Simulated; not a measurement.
# CN on Rh(111): change of the work function, part 2 of 5

Aim: the work function of Rh(111) at several coverages of CN (top site), and the dipole that each adsorbate carries.

Plane-wave DFT, PBE, built-in PAW (the session's first sound run).

So far, work function, upper face (eV): step 2 (the clean slab) 5.19.

In doubt: Bader basins on short bonds can need a finer grid, which would bear on Bader charges.

### Step 3. Adsorbate added, k-mesh 5×5×1, coverage 0.111 ML

System of this step: CN/Rh(111). The cell holds 38 atoms: 36 Rh, 1 C and 1 N. Cell: a = 8.061 Å, b = 8.061 Å, c = 27.934 Å, α = 90.0°, β = 90.0°, γ = 60.0°. Vacuum lies along c.

The clean slab as it ended is repeated in the plane and the adsorbate is set on one face; the cell's size fixes the coverage, and the k-mesh shrinks with it to keep the sampling density about even. Adsorbate and upper layers relax, since the dipole depends on the height.

The input, input.yaml:

```yaml
crystal:
  lattice:
    - [8.0610173054, -1.0e-10, 0.0]
    - [4.0305086528, 6.9810457668, 0.0]
    - [0.0, 0.0, 27.9342223862]
  atoms:
    - { symbol: Rh, position: [0.0, 0.0, 0.3221854496] }
    - { symbol: Rh, position: [0.1111111111, 0.1111111111, 0.4007246333] }
    - { symbol: Rh, position: [0.2222222222, 0.2222222222, 0.4791626081] }
    - { symbol: Rh, position: [0.0, 0.0, 0.5575319825] }
    - { symbol: Rh, position: [0.0, 0.3333333333, 0.3221854496] }
    - { symbol: Rh, position: [0.1111111111, 0.4444444444, 0.4007246333] }
    - { symbol: Rh, position: [0.2222222222, 0.5555555556, 0.4791626081] }
    - { symbol: Rh, position: [0.0, 0.3333333333, 0.5575319825] }
    - { symbol: Rh, position: [0.0, 0.6666666667, 0.3221854496] }
    - { symbol: Rh, position: [0.1111111111, 0.7777777778, 0.4007246333] }
    - { symbol: Rh, position: [0.2222222222, 0.8888888889, 0.4791626081] }
    - { symbol: Rh, position: [0.0, 0.6666666667, 0.5575319825] }
    - { symbol: Rh, position: [0.3333333333, 0.0, 0.3221854496] }
    - { symbol: Rh, position: [0.4444444444, 0.1111111111, 0.4007246333] }
    - { symbol: Rh, position: [0.5555555556, 0.2222222222, 0.4791626081] }
    - { symbol: Rh, position: [0.3333333333, 0.0, 0.5575319825] }
    - { symbol: Rh, position: [0.3333333333, 0.3333333333, 0.3221854496] }
    - { symbol: Rh, position: [0.4444444444, 0.4444444444, 0.4007246333] }
    - { symbol: Rh, position: [0.5555555556, 0.5555555556, 0.4791626081] }
    - { symbol: Rh, position: [0.3333333333, 0.3333333333, 0.5575319825] }
    - { symbol: Rh, position: [0.3333333333, 0.6666666667, 0.3221854496] }
    - { symbol: Rh, position: [0.4444444444, 0.7777777778, 0.4007246333] }
    - { symbol: Rh, position: [0.5555555556, 0.8888888889, 0.4791626081] }
    - { symbol: Rh, position: [0.3333333333, 0.6666666667, 0.5575319825] }
    - { symbol: Rh, position: [0.6666666667, 0.0, 0.3221854496] }
    - { symbol: Rh, position: [0.7777777778, 0.1111111111, 0.4007246333] }
    - { symbol: Rh, position: [0.8888888889, 0.2222222222, 0.4791626081] }
    - { symbol: Rh, position: [0.6666666667, 0.0, 0.5575319825] }
    - { symbol: Rh, position: [0.6666666667, 0.3333333333, 0.3221854496] }
    - { symbol: Rh, position: [0.7777777778, 0.4444444444, 0.4007246333] }
    - { symbol: Rh, position: [0.8888888889, 0.5555555556, 0.4791626081] }
    - { symbol: Rh, position: [0.6666666667, 0.3333333333, 0.5575319825] }
    - { symbol: Rh, position: [0.6666666667, 0.6666666667, 0.3221854496] }
    - { symbol: Rh, position: [0.7777777778, 0.7777777778, 0.4007246333] }
    - { symbol: Rh, position: [0.8888888889, 0.8888888889, 0.4791626081] }
    - { symbol: Rh, position: [0.6666666667, 0.6666666667, 0.5575319825] }
    - { symbol: C, position: [0.0, 0.0, 0.6355724581] }
    - { symbol: "N", position: [0.0, 0.0, 0.6778145504] }
kpoints:
  mp_grid: { grid: [5, 5, 1] }
hamiltonian:
  xc: pbe
scf:
  occupations: { method: fermi_dirac, width: 0.1 }
  convergence: { dr2_threshold: 1.0e-08 }
efield:
  axis: 3
  dipole_correction: true
  ramp_position: 0.97
  ramp_width: 0.06
relax:
  f_tol: 0.02
  max_steps: 60
  constraints:
    - { sites: [0, 1, 4, 5, 8, 9, 12, 13, 16, 17, 20, 21, 24, 25, 28, 29, 32, 33] }
output:
  bader: true
  write_potential: true
  write_density: true
  volumetric_format: npy
```

On the command line:

```
> dft run input.yaml --threads 4 --pin off --max-ram 12288MiB --backend cpu --events-out ev --progress --plain --runs-dir out
```

Numbers of over 12 decimals in the logs are rounded to 6 here.

What it wrote:

```text
[...]
Crystal: 38 atoms, lattice volume = 1571.980 Å³
Basis set: ecut = 420 eV, 30867 PW (Γ), exchange–correlation on 108×108×384 points (8 copies of the dense FFT grid, shifted against one another)
Bands: 373, of which v1, the nominal top of the filled ones, is band 311 counted from 1 (310 counted from 0)
Symmetry: 6 space group operations
[...]
k-points: 5 of 25 (time reversal used)
[...]
SCF iter   1: F=—  HF=-231124.191598 eV  |F-HF|=—  |Δ(HF+E_count)|=         —  Δρ=4.77e-3  dr2=1.18e0  ethr=1.77e-3  p=-0.443 e·Å  D=-5.10e-2 V/Å  ΔV_dip=1.42 eV  dr2_dipole=2.39e-1  V_vac-E_F(+/−)=6.42/5.00 eV  ⟨swp⟩=7.4  Hψ=8134  notcnv=0  defer=59
[...]
SCF iter  10: F=-231124.105301 eV  HF=-231124.105300 eV  |F-HF|=1.09e-7  |Δ(HF+E_count)|=   3.38e-7  Δρ=5.68e-7  dr2=7.85e-9  ethr=1.61e-12  p=-0.582 e·Å  D=-6.70e-2 V/Å  ΔV_dip=1.87 eV  dr2_dipole=2.61e-11  V_vac-E_F(+/−)=7.04/5.17 eV  ⟨swp⟩=10.2  Hψ=13695  notcnv=0
SCF 1 converged in 10 iterations: F = -231124.105301 eV  dr2 = 7.85e-9
[...]
relax step   1: F+E_penalty+E_count = -231124.10530058 eV  Δ(F+E_penalty+E_count) = +0.000e0 eV  max|allowed force component| = 2.429e0 eV/Å  Δτ_max = 0.0000 Å  (10 SCF iters, accepted)
[...]
SCF iter  10: F=-231124.445981 eV  HF=-231124.445981 eV  |F-HF|=3.12e-8  |Δ(HF+E_count)|=   1.94e-7  Δρ=3.68e-7  dr2=3.87e-9  ethr=1.61e-12  p=-0.543 e·Å  D=-6.25e-2 V/Å  ΔV_dip=1.75 eV  dr2_dipole=3.92e-10  V_vac-E_F(+/−)=6.91/5.17 eV  ⟨swp⟩=9.6  Hψ=12715  notcnv=0
SCF 2 converged in 10 iterations: F = -231124.445981 eV  dr2 = 3.87e-9
relax step   2: F+E_penalty+E_count = -231124.44598084 eV  Δ(F+E_penalty+E_count) = -3.407e-1 eV  max|allowed force component| = 6.605e-1 eV/Å  Δτ_max = 0.1818 Å  (10 SCF iters, accepted)
SCF iter   1: F=—  HF=-231124.453783 eV  |F-HF|=—  |Δ(HF+E_count)|=         —  Δρ=2.07e-3  dr2=1.40e-2  ethr=7.30e-5  p=-0.543 e·Å  D=-6.25e-2 V/Å  ΔV_dip=1.75 eV  dr2_dipole=9.76e-5  V_vac-E_F(+/−)=6.91/5.17 eV  ⟨swp⟩=5.2  Hψ=4405  notcnv=0  defer=82
[...]
SCF iter   9: F=-231124.455492 eV  HF=-231124.455492 eV  |F-HF|=3.92e-8  |Δ(HF+E_count)|=   1.72e-8  Δρ=2.70e-7  dr2=1.62e-9  ethr=1.61e-12  p=-0.550 e·Å  D=-6.33e-2 V/Å  ΔV_dip=1.77 eV  dr2_dipole=1.34e-12  V_vac-E_F(+/−)=6.94/5.17 eV  ⟨swp⟩=9.8  Hψ=12843  notcnv=0
SCF 3 converged in 9 iterations: F = -231124.455492 eV  dr2 = 1.62e-9
relax step   3: F+E_penalty+E_count = -231124.45549191 eV  Δ(F+E_penalty+E_count) = -9.511e-3 eV  max|allowed force component| = 8.977e-2 eV/Å  Δτ_max = 0.0452 Å  (9 SCF iters, accepted)
SCF iter   1: F=—  HF=-231124.452337 eV  |F-HF|=—  |Δ(HF+E_count)|=         —  Δρ=3.17e-4  dr2=1.73e-3  ethr=6.72e-7  p=-0.550 e·Å  D=-6.33e-2 V/Å  ΔV_dip=1.77 eV  dr2_dipole=2.60e-4  V_vac-E_F(+/−)=6.94/5.17 eV  ⟨swp⟩=5.0  Hψ=4477  notcnv=0  defer=88
[...]
SCF iter   7: F=-231124.455752 eV  HF=-231124.455752 eV  |F-HF|=7.29e-8  |Δ(HF+E_count)|=   1.49e-7  Δρ=5.19e-7  dr2=5.95e-9  ethr=1.61e-12  p=-0.551 e·Å  D=-6.34e-2 V/Å  ΔV_dip=1.77 eV  dr2_dipole=3.32e-13  V_vac-E_F(+/−)=6.94/5.17 eV  ⟨swp⟩=10.0  Hψ=13469  notcnv=0
SCF 4 converged in 7 iterations: F = -231124.455752 eV  dr2 = 5.95e-9
relax step   4: F+E_penalty+E_count = -231124.45575176 eV  Δ(F+E_penalty+E_count) = -2.598e-4 eV  max|allowed force component| = 9.969e-3 eV/Å  Δτ_max = 0.0054 Å  (7 SCF iters, accepted)
NSCF: frozen V_eff on 5 k-points
[...]
SCF converged after 7 iterations
Free energy (F): -231124.455752 eV
[...]
Internal energy: -231122.507088 eV  (E = F + TS)
E sigma→0 (E₀):  -231123.481420 eV
Entropy (-TS):   -1.948664 eV (-51.281 meV/atom)
Fermi energy:    3.025223 eV
Dipole field:    D = -0.063440 V/Å  (p = -0.551123 e·Å, saw-weighted, corrected)
Work function:   Φ+ = 6.9391 eV   Φ− = 5.1670 eV
[...]
--- Forces (eV/Å), atoms counted from 1 ---
  atom   1  Rh     0.00000000     0.00000000     0.03882385
  atom   2  Rh    -0.01652034    -0.00953802     0.02315623
  atom   3  Rh     0.00115492     0.00066679    -0.00520587
  atom   4  Rh    -0.00000000     0.00000000     0.00007585
  atom   5  Rh     0.01224370    -0.00858794     0.00678332
  atom   6  Rh    -0.04021057     0.02321558    -0.02249248
  atom   7  Rh    -0.00000000    -0.00133359    -0.00520587
  atom   8  Rh    -0.00009176    -0.00023873     0.00414737
  atom   9  Rh     0.01355922    -0.00630939     0.00678332
  atom  10  Rh     0.00000000     0.01907605     0.02315623
  atom  11  Rh     0.00277908    -0.00160450    -0.00465309
  atom  12  Rh     0.00016087     0.00019883     0.00414737
  atom  13  Rh    -0.00131552     0.01489733     0.00678332
  atom  14  Rh    -0.00000000    -0.04643117    -0.02249248
  atom  15  Rh    -0.00115492     0.00066679    -0.00520587
  atom  16  Rh    -0.00025262     0.00003990     0.00414737
  atom  17  Rh     0.00000000     0.00000000    -0.00047365
  atom  18  Rh     0.04021057     0.02321558    -0.02249248
  atom  19  Rh     0.00244692     0.00141273    -0.00236683
  atom  20  Rh    -0.00000000     0.00000000     0.00491362
  atom  21  Rh    -0.01355922    -0.00630939     0.00678332
  atom  22  Rh     0.02818637    -0.01627341    -0.06760322
  atom  23  Rh    -0.00000000    -0.00282546    -0.00236683
  atom  24  Rh    -0.00016087     0.00019883     0.00414737
  atom  25  Rh     0.00131552     0.01489733     0.00678332
  atom  26  Rh     0.01652034    -0.00953802     0.02315623
  atom  27  Rh     0.00000000     0.00320900    -0.00465309
  atom  28  Rh     0.00025262     0.00003990     0.00414737
  atom  29  Rh    -0.01224370    -0.00858794     0.00678332
  atom  30  Rh     0.00000000     0.03254682    -0.06760322
  atom  31  Rh    -0.00244692     0.00141273    -0.00236683
  atom  32  Rh     0.00009176    -0.00023873     0.00414737
  atom  33  Rh     0.00000000     0.00000000     0.12917062
  atom  34  Rh    -0.02818637    -0.01627341    -0.06760322
  atom  35  Rh    -0.00277908    -0.00160450    -0.00465309
  atom  36  Rh    -0.00000000     0.00000000     0.00002175
  atom  37  C     -0.00000000     0.00000000     0.00935727
  atom  38  N     -0.00000000     0.00000000    -0.00996945
  max |Σ_I F_I| component: 8.17e-6 eV/Å
--- Band table (eV; the first three rows and the last of 5) ---
  k-point 0: bands = [... 307 lower, 2.9221, 2.9341, 2.9424, 3.0080, 3.0080, 3.0263, 3.0386, 3.0386, ... 58 higher]
  k-point 1: bands = [... 307 lower, 2.9643, 2.9754, 2.9899, 3.0101, 3.0218, 3.0891, 3.1210, 3.1331, ... 58 higher]
  k-point 2: bands = [... 307 lower, 2.9611, 2.9817, 2.9965, 3.0182, 3.1716, 3.1937, 3.1945, 3.2113, ... 58 higher]
  k-point 4: bands = [... 307 lower, 2.9533, 2.9636, 3.0540, 3.0894, 3.1014, 3.1231, 3.1726, 3.2309, ... 58 higher]
--- Relaxed structure (4 steps of the walk, 4 accepted, 0 SCFs on fresh bases) ---
  F+E_penalty+E_count = -231124.45575176 eV   max|allowed force component| = 9.969e-3 eV/Å
  atoms:
    - { symbol: Rh, position: [0.0, 0.0, 0.322185] }
    - { symbol: Rh, position: [0.111111, 0.111111, 0.400725] }
    - { symbol: Rh, position: [0.221929, 0.221929, 0.478964] }
    - { symbol: Rh, position: [0, 0, 0.560984] }
    - { symbol: Rh, position: [-2.7755575615628914e-17, 0.333333, 0.322185] }
    - { symbol: Rh, position: [0.111111, 0.444444, 0.400725] }
    - { symbol: Rh, position: [0.221929, 0.556143, 0.478964] }
    - { symbol: Rh, position: [-1.0651904869346529e-5, 0.334574, 0.557456] }
    - { symbol: Rh, position: [-5.551115123125783e-17, 0.6666666667, 0.322185] }
    - { symbol: Rh, position: [0.111111, 0.7777777778, 0.400725] }
    - { symbol: Rh, position: [0.221108, 0.889446, 0.479337] }
    - { symbol: Rh, position: [-1.0651904869318773e-5, 0.665436, 0.557456] }
    - { symbol: Rh, position: [0.3333333333, 0, 0.322185] }
    - { symbol: Rh, position: [0.444444, 0.111111, 0.400725] }
    - { symbol: Rh, position: [0.556143, 0.221929, 0.478964] }
    - { symbol: Rh, position: [0.334574, -1.065190486934095e-5, 0.557456] }
    - { symbol: Rh, position: [0.333333, 0.333333, 0.322185] }
    - { symbol: Rh, position: [0.444444, 0.444444, 0.400725] }
    - { symbol: Rh, position: [0.555386, 0.555386, 0.479290] }
    - { symbol: Rh, position: [0.333333, 0.333333, 0.557257] }
    - { symbol: Rh, position: [0.3333333333, 0.666667, 0.322185] }
    - { symbol: Rh, position: [0.444444, 0.7777777778, 0.400725] }
    - { symbol: Rh, position: [0.555386, 0.889228, 0.479290] }
    - { symbol: Rh, position: [0.334574, 0.665436, 0.557456] }
    - { symbol: Rh, position: [0.6666666667, 0, 0.322185] }
    - { symbol: Rh, position: [0.7777777778, 0.1111111111, 0.400725] }
    - { symbol: Rh, position: [0.889446, 0.221108, 0.479337] }
    - { symbol: Rh, position: [0.665436, -1.0651904869340976e-5, 0.557456] }
    - { symbol: Rh, position: [0.6666666667, 0.3333333333, 0.322185] }
    - { symbol: Rh, position: [0.777778, 0.444444, 0.400725] }
    - { symbol: Rh, position: [0.889228, 0.555386, 0.479290] }
    - { symbol: Rh, position: [0.665436, 0.334574, 0.557456] }
    - { symbol: Rh, position: [0.666667, 0.666667, 0.322185] }
    - { symbol: Rh, position: [0.777778, 0.7777777778, 0.400725] }
    - { symbol: Rh, position: [0.889446, 0.889446, 0.479337] }
    - { symbol: Rh, position: [0.666667, 0.666667, 0.557473] }
    - { symbol: C, position: [0, 0, 0.630095] }
    - { symbol: N, position: [0, 0, 0.672243] }
--- Bader charges: 38 sites ---
  site symbol  charge [e]  shift [e]
     0     Rh     -0.0462     0.0001
     1     Rh      0.0447     0.0001
     2     Rh      0.0484     0.0001
     3     Rh      0.0939     0.0004
     4     Rh     -0.0469     0.0001
     5     Rh      0.0456     0.0001
     6     Rh      0.0484     0.0001
     7     Rh      0.0044     0.0001
     8     Rh     -0.0469     0.0001
     9     Rh      0.0447     0.0001
    10     Rh      0.0245     0.0001
    11     Rh      0.0044     0.0001
    12     Rh     -0.0469     0.0001
    13     Rh      0.0456     0.0001
    14     Rh      0.0484     0.0001
    15     Rh      0.0044     0.0001
    16     Rh     -0.0472     0.0001
    17     Rh      0.0456     0.0001
    18     Rh      0.0484     0.0001
    19     Rh     -0.0239     0.0001
    20     Rh     -0.0469     0.0001
    21     Rh      0.0463     0.0001
    22     Rh      0.0484     0.0001
    23     Rh      0.0044     0.0001
    24     Rh     -0.0469     0.0001
    25     Rh      0.0447     0.0001
    26     Rh      0.0245     0.0001
    27     Rh      0.0044     0.0001
    28     Rh     -0.0469     0.0001
    29     Rh      0.0463     0.0001
    30     Rh      0.0484     0.0001
    31     Rh      0.0044     0.0001
    32     Rh     -0.0389     0.0001
    33     Rh      0.0463     0.0001
    34     Rh      0.0245     0.0001
    35     Rh     -0.0225     0.0001
    36      C      0.7037     0.0065
    37      N     -1.1379     0.0069
  estimated error of the sums over rays = 5.5e-4 e
```

The job ended after 12 min (4 threads of Arm Neoverse V1, shared host; peak memory 9 GiB).

This run has no spin polarisation although its electron count is odd.

Relaxation path:

```csv
step,energy less that of the first step (eV),largest force component (eV/Å)
1,0.0000,2.4290
2,-0.3407,0.6605
3,-0.3502,0.0898
4,-0.3505,0.0100
```

The run keeps the 6 symmetry operations that it works with, so distortions that break them were not tested.

The atoms that moved most (Å):

```csv
atom,dx,dy,dz,length
N38,0.000,0.000,-0.156,0.156
C37,0.000,0.000,-0.153,0.153
Rh4,0.000,0.000,0.096,0.096
Rh12,-0.005,-0.009,-0.002,0.010
Rh28,-0.010,0.000,-0.002,0.010
Rh32,-0.005,0.009,-0.002,0.010
Rh24,0.005,-0.009,-0.002,0.010
Rh8,0.005,0.009,-0.002,0.010
```

Final coordinates:

```cif
data_structure
_symmetry_space_group_name_H-M 'P 1'
_symmetry_Int_Tables_number 1
_cell_length_a 8.0610
_cell_length_b 8.0610
_cell_length_c 27.9342
_cell_angle_alpha 90.000
_cell_angle_beta 90.000
_cell_angle_gamma 60.000
_cell_volume 1571.98
loop_
_atom_site_label
_atom_site_type_symbol
_atom_site_fract_x
_atom_site_fract_y
_atom_site_fract_z
_atom_site_occupancy
Rh1 Rh 0.00000 0.00000 0.32219 1
Rh2 Rh 0.11111 0.11111 0.40072 1
Rh3 Rh 0.22193 0.22193 0.47896 1
Rh4 Rh 0.00000 0.00000 0.56098 1
Rh5 Rh 0.00000 0.33333 0.32219 1
Rh6 Rh 0.11111 0.44444 0.40072 1
Rh7 Rh 0.22193 0.55614 0.47896 1
Rh8 Rh 0.99999 0.33457 0.55746 1
Rh9 Rh 0.00000 0.66667 0.32219 1
Rh10 Rh 0.11111 0.77778 0.40072 1
Rh11 Rh 0.22111 0.88945 0.47934 1
Rh12 Rh 0.99999 0.66544 0.55746 1
Rh13 Rh 0.33333 0.00000 0.32219 1
Rh14 Rh 0.44444 0.11111 0.40072 1
Rh15 Rh 0.55614 0.22193 0.47896 1
Rh16 Rh 0.33457 0.99999 0.55746 1
Rh17 Rh 0.33333 0.33333 0.32219 1
Rh18 Rh 0.44444 0.44444 0.40072 1
Rh19 Rh 0.55539 0.55539 0.47929 1
Rh20 Rh 0.33333 0.33333 0.55726 1
Rh21 Rh 0.33333 0.66667 0.32219 1
Rh22 Rh 0.44444 0.77778 0.40072 1
Rh23 Rh 0.55539 0.88923 0.47929 1
Rh24 Rh 0.33457 0.66544 0.55746 1
Rh25 Rh 0.66667 0.00000 0.32219 1
Rh26 Rh 0.77778 0.11111 0.40072 1
Rh27 Rh 0.88945 0.22111 0.47934 1
Rh28 Rh 0.66544 0.99999 0.55746 1
Rh29 Rh 0.66667 0.33333 0.32219 1
Rh30 Rh 0.77778 0.44444 0.40072 1
Rh31 Rh 0.88923 0.55539 0.47929 1
Rh32 Rh 0.66544 0.33457 0.55746 1
Rh33 Rh 0.66667 0.66667 0.32219 1
Rh34 Rh 0.77778 0.77778 0.40072 1
Rh35 Rh 0.88945 0.88945 0.47934 1
Rh36 Rh 0.66667 0.66667 0.55747 1
C37 C 0.00000 0.00000 0.63010 1
N38 N 0.00000 0.00000 0.67224 1
```

This step gave:

| Property | Result |
| --- | --- |
| energy at zero smearing | -231123.4814 eV |
| work function, upper face | 6.939 eV |
| work function, lower face | 5.167 eV |
| dipole along the normal | -0.5511 e·Å |
| step between the vacuum levels | 1.772 eV |

Running mean over 2.194 Å of the planar mean; the ramp of the sawtooth is left out. The electron's electrostatic potential energy less the Fermi level by z:

z (Å), electron's electrostatic potential energy less the Fermi level (eV) and a bar from the least value:
```
      3.5        5.2 ###########################
      4.0        5.2 ###########################
      4.5        5.2 ###########################
      5.0        5.2 ###########################
      5.5        5.1 ###########################
      6.0        5.1 ###########################
      6.5        4.9 ###########################
      7.0        4.2 ##########################
      7.5        1.0 #####################
      8.0       -5.6 ###########
      8.5      -11.0 ###
      9.0      -12.7 #
      9.5      -13.0 
     10.0      -13.1 
     10.5      -13.1 
     11.0      -13.2 
     11.5      -13.3 
     12.0      -13.3 
     12.5      -13.3 
     13.0      -13.3 
     13.5      -13.2 
     14.0      -13.2 
     14.5      -13.1 
     15.0      -13.0 
     15.5      -12.8 #
     16.0      -11.6 ###
     16.5       -6.9 #########
     17.0       -0.3 ###################
     17.5        3.5 #########################
     18.0        4.5 ##########################
     18.5        5.1 ###########################
     19.0        5.7 ############################
     19.5        6.2 #############################
     20.0        6.6 ##############################
     20.5        6.9 ##############################
     21.0        6.9 ##############################
     21.5        6.9 ##############################
     22.0        6.9 ##############################
     22.5        6.9 ##############################
     23.0        6.9 ##############################
     23.5        6.9 ##############################
     24.0        6.9 ##############################
     24.5        6.9 ##############################
```

The relaxation took 4 steps and lowered the energy by 0.35 eV; the largest force on the free atoms ends at 0.0100 eV/Å.

The covered face has 6.94 eV, +1.75 eV against the clean one; the bare back face has moved by -0.02 eV, a measure of how thin the slab is.

(Continued in part 3 of 5.)

[Logs are printed without paths, hosts, clocks, repeated set-up lines and the standing remarks that a program may print on its own settings, such as how far it seeks lower states.]

[Hosts, paths, dates, database ids (printed as entryN), source tags and the programs' standing remarks are cut or masked in the printed files.]

[Maps of the electrostatic potential energy from the program leave out the sawtooth potential of an applied field or a dipole correction, so their vacuum need not be flat; planar profiles and work functions include it.]
